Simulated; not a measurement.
# Capacitance and displaced charge of two Al(110) faces across a 6.5 Å vacuum gap

Two aluminium faces a few ångströms apart form a capacitor, as a tunnelling tip and its sample do. Its capacitance fixes the field between the faces and the charge that a bias puts on them. At this distance it matters where on each face the charge sits. What is the capacitance per area, and how much charge does about one volt move? The first attempt below contains an error, which a check exposes and which is then corrected.

## The position of the screening charge

Let δρ(z) be the charge density induced by an applied field, averaged over planes parallel to the surface, and F(z) the change of the averaged field. Gauss's law reads

dF/dz = δρ(z)/ε₀

Place a metal slab in a uniform field F₀. The slab is taken to be thick enough that F vanishes inside and the two faces respond independently. Integrating across each face gives its charge per area:

right face: ∫δρ dz = ε₀(F₀ − 0) = ε₀F₀

left face: ∫δρ dz = ε₀(0 − F₀) = −ε₀F₀

The centroid of each charge lies a distance z₀ outside the outermost nuclei, at the image plane. In linear response z₀ is the same for both signs of charge. With the origin at mid-slab and a distance t between the outer atomic planes, the dipole per area is

∫z δρ dz = ε₀F₀(t/2 + z₀) + (−ε₀F₀)(−t/2 − z₀) = ε₀F₀(t + 2z₀)

The dipole of one surface cell per unit field is therefore α = ε₀A_s(t + 2z₀), so that

ℓ = t + 2z₀ = α/(ε₀A_s)

z₀ = (ℓ − t)/2

## A face and its counter-electrode

Now put an ideal electrode, whose charge lies exactly on its own plane, at a distance g_e from the metal's outer atomic plane. The metal carries σ per area with its centroid at z₀, and the electrode carries −σ at g_e. The field vanishes at both ends of the integration, so integrating by parts leaves

U = ∫F dz = [zF] − ∫z (dF/dz) dz = −(σz₀ − σg_e)/ε₀ = σ(g_e − z₀)/ε₀

C/A = σ/U = ε₀/(g_e − z₀)

In the junction the second aluminium face is the counter-electrode, at g_e = g. The electrical gap is then d_e = g − z₀.

| quantity | symbol | value | unit | origin |
| --- | --- | --- | --- | --- |
| gap between the outermost atomic planes | g | 6.500 | Å | computed [1] |
| area of the junction's cell | A | 11.59 | Å² | computed [1] |
| drop of the electrostatic potential across the junction at an applied bias of 1 V | U | 0.9940 | V | computed [1] |
| dipole of a cell of a Al(110) slab per unit field | α | 0.9394 | e Å²/V | computed [2] |
| area of that cell | A_s | 11.60 | Å² | computed [2] |
| distance between that slab's outer atomic planes | t | 11.46 | Å | computed [2] |
| computed tunnel current through one cell at that bias | I | 4.46×10⁻⁷ | A | computed [1] |

[1] Computed: unnamed code, plane-wave DFT, PBE, PAW files; density and current solved under bias between two reservoirs (Landauer), atoms at typed places.

[2] Computed: unnamed code, plane-wave DFT, PBE, built-in PAW; screening of a field by a metal slab.

Constants: ε_0 = 8.8542×10⁻¹² F/m; e = 1.6022×10⁻¹⁹ C.

The gap g, the thickness t and both cell areas are chosen geometry, not results; for them "computed" only names the calculation they belong to. The layers keep their bulk spacing and were not relaxed. The vacuum permittivity in units suited to the slab is

ε₀ = (8.8542×10⁻¹² F/m)/(1.6022×10⁻¹⁹ C) × 10⁻¹⁰ m/Å = 0.005526 e/(V Å)

The distance between the slab's charge sheets and the image plane follow:

ℓ = 0.9394 e Å²/V / (0.005526 e/(V Å) × 11.60 Å²) = 14.65 Å

z₀ = (14.65 − 11.46) Å / 2 = 1.59 Å

Rounding ℓ before the subtraction costs a digit here. With one more digit kept, ℓ in Å is 0.9394 / (0.005526 × 11.60) = 14.655, and z₀ becomes (14.655 − 11.46) / 2 = 1.60. The working below keeps 1.59 Å, and the comparison at the end states what the difference does. For the junction,

d_e = 6.500 Å − 1.59 Å = 4.91 Å

C/A = (8.8542×10⁻¹² F/m)/(4.91×10⁻¹⁰ m) × 100 = 1.80 µF/cm²

where the factor 100 converts F/m² to µF/cm².

## A test by symmetry

The two electrodes are alike, so their charge sheets must be mirror images in the middle plane of the gap. In the working above they are not: one sheet stands 1.59 Å in front of its nuclei, the other on its nuclei.

The fault is the step g_e = g. The ideal electrode has its charge on its own plane by definition, but aluminium holds its charge in front of the atoms on both sides. The second centroid belongs at g − z₀, and the same integral becomes

U = −[σz₀ − σ(g − z₀)]/ε₀ = σ(g − 2z₀)/ε₀

C/A = ε₀/(g − 2z₀)

One approximation enters here: each face keeps the z₀ it has when alone.

## The corrected values

d_e = 6.500 Å − 2 × 1.59 Å = 3.32 Å

C/A = (8.8542×10⁻¹² F/m)/(3.32×10⁻¹⁰ m) × 100 = 2.67 µF/cm²

These values replace the 4.91 Å and 1.80 µF/cm² of the first attempt. Setting z₀ = 0 recovers the classical plate formula, with the gap measured between nuclei:

C₀/A = (8.8542×10⁻¹² F/m)/(6.500×10⁻¹⁰ m) × 100 = 1.36 µF/cm²

The number of electrons moved per cell is N = (C/A)AU/e:

N = 2.67×10⁻² F/m² × 11.59×10⁻²⁰ m² × 0.9940 V / (1.6022×10⁻¹⁹ C) = 0.0192

This is roughly one electron for every fifty surface cells. The field in the gap is

F = 0.9940 V / 3.32 Å × 10 Å/nm = 2.99 V/nm

The junction also conducts. The computed tunnel current would carry the stored charge across in

τ = Ne/I = 0.0192 × 1.6022×10⁻¹⁹ C / (4.46×10⁻⁷ A) = 6.9×10⁻¹⁵ s = 6.9 fs

The current changes noticeably when fewer k points are used, so only the order of magnitude of τ counts. The charge stays only while the reservoirs maintain the bias, so the gap cannot serve to store it.

## Against the self-consistent junction

| quantity | by hand | reference | unit | hand value less reference |
| --- | --- | --- | --- | --- |
| capacitance per area; reference: electrons moved from one electrode's side to the other under self-consistent bias, over the drop | 2.67 | 2.53 (a) | µF/cm² | +0.14 (+5.5 %) |
| electrons moved per cell | 0.0192 | 0.0182 (a) | e | +0.0010 (+5.5 %) |
| classical plate formula, for contrast | 1.36 | 2.53 (a) | µF/cm² | −1.17 (−46 %) |

(a) Full calculation, as in [1].

The reference is a computed junction under bias, at the PBE level, in which the displaced electrons are counted on either side of a plane in the gap. The first two rows are one test, since both rest on that count and the same voltage drop. The image-plane formula comes out 5.5 % high with z₀ = 1.59 Å. With 1.60 Å the electrical gap in Å is 6.500 − 2 × 1.60 = 3.30, the capacitance in µF/cm² is 8.8542 / 3.30 = 2.68, and the excess in per cent is (2.68 − 2.53) / 2.53 × 100 = 5.9. The slab calculation also locates the charge on each face directly, and that centroid lies farther out still, by more than this rounding. The two measures differ because each face of the finite slab carries slightly less than the ε₀F₀ assumed above. With the direct centroid the excess grows further, so 5.5 % is the smallest of the three. The classical formula misses nearly half of the capacitance.

The way of counting can account for the sign of the small excess. If a fraction f₁ of one face's charge reaches beyond the counting plane, and a fraction f₂ of the other's reaches back across it, the opposite charges cancel and the count falls from σ to σ(1 − f₁ − f₂). Tails of about three per cent each would account for an excess of 6 %; the directly located centroid would call for larger ones. Some overlap is to be expected, since the middle of the gap lies only about 1.7 Å beyond each centroid. That the tails are large enough is a conjecture, as they are not measured here.

The slab's dipole is the sensitive input. Because d_e = g + t − ℓ, an error of one per cent in ℓ shifts the electrical gap by about 0.15 Å and the capacitance by 4 to 5 %, in either direction. The field also moves the image planes a little, outwards on the negative face and inwards on the positive one, so the shifts cancel in first order.

Leakage can be argued to matter little. Tunnelling spreads electrons over both sides, and the potential adjusts to keep the metal's interior neutral. The drop is 0.9940 V at an applied 1 V, a loss of only 0.6 %. Estimate and reference both use the reduced drop, so this loss is already included.

For these unrelaxed faces at 6.5 Å the formula thus lies about 6 % above the full calculation, or somewhat more with the directly located centroid. No denser k mesh is compared here, and both calculations carry a warning that the PBE exchange-correlation potential is rough where the density is thin, as it is in the gap. How much either affects the count or z₀ remains open. The formula should improve as the gap widens, because the tails separate and an error in z₀ weighs less, but a single gap cannot show this. The formula fails as g approaches 2z₀, a little above 3 Å, where it predicts an infinite capacitance although the two electron clouds have by then merged into a conducting contact.

Measured cost of this study's runs, whether or not they are used above (PBE, Al, cutoff 420 eV), on shared hosts:

| run | atoms | k-mesh | hardware | runs | wall time |
| --- | --- | --- | --- | --- | --- |
| SCF | 9 | 12×18×1 | 2 threads of Arm Neoverse V1 | 8 | 35 to 43 s each |
| SCF and current under bias | 34 | 7×5×1 | 8 threads of Arm Neoverse V1 | 1 | 7.8 min |
